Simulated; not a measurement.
Entries from a set of simulations; values are calculated unless marked as measured.

## PtSe2 monolayer (2H): phonons and vibrational spectra

The cell holds 3 atoms: 1 Pt and 2 Se. Its edges and angles: a = 3.530 Å, b = 3.530 Å, c = 30.460 Å, α = 90.0°, β = 90.0°, γ = 120.0°. It derives from PtSe2. Vacuum lies along c.

```
method                                                  : DFT LDA, scalar-relativistic, plane waves, PAW; PAW set soft_1
program                                                 : unnamed code
settings of one run                                     : cutoff 420 eV, 20×20×1 k-mesh, 4×4×1 q-mesh, Methfessel-Paxton occupations, smearing width 0.2 eV, PAW set soft 1
cost                                                    : 5 runs, 29 min in all on 8 threads of Arm Neoverse N1, shared host (the runs of this entry)
notes                                                   : Values taken over the cell’s volume include its vacuum. The program’s warnings: symmetry narrowed by fft grid and vibrations at or below zero. With no gap, or one that is small against the smearing, the frequencies hang on the k mesh and the smearing, most of all near Kohn anomalies. In a sheet or slab the interpolated bending branch near Γ is rough, since the rotational sum rule isn’t imposed. Spin-orbit coupling is left out, which can matter for the heavy elements here. The PAW files were made for PBE and serve the other functionals too. [rest of the remark cut]
space group after relaxation (within 0.01 Å)            : P-6m2
area per atom                                           : 3.60 Å²
electronic character                                    : no gap on this mesh
highest optical mode at the zone centre (no LO-TO term) : 206 cm⁻¹
lowest optical zone-centre mode                         : 111 cm⁻¹
lowest mode on the q mesh (acoustic modes at Γ apart)   : 16.9 cm⁻¹
highest frequency on the path or at a solved wavevector : 206 cm⁻¹
imaginary modes on the 4×4×1 q mesh                     : none
```

No mode is imaginary at the 4 irreducible wavevectors solved, but between them the interpolated path dips to 37.0i cm⁻¹, so stability is not settled. The optical modes at Γ span 111 to 206 cm⁻¹.

[Logs are printed without paths, hosts, clocks, repeated set-up lines and the standing remarks that a program may print on its own settings, such as how far it seeks lower states.]

[Hosts, paths, dates, database ids (printed as entryN), source tags and the programs' standing remarks are cut or masked in the printed files.]
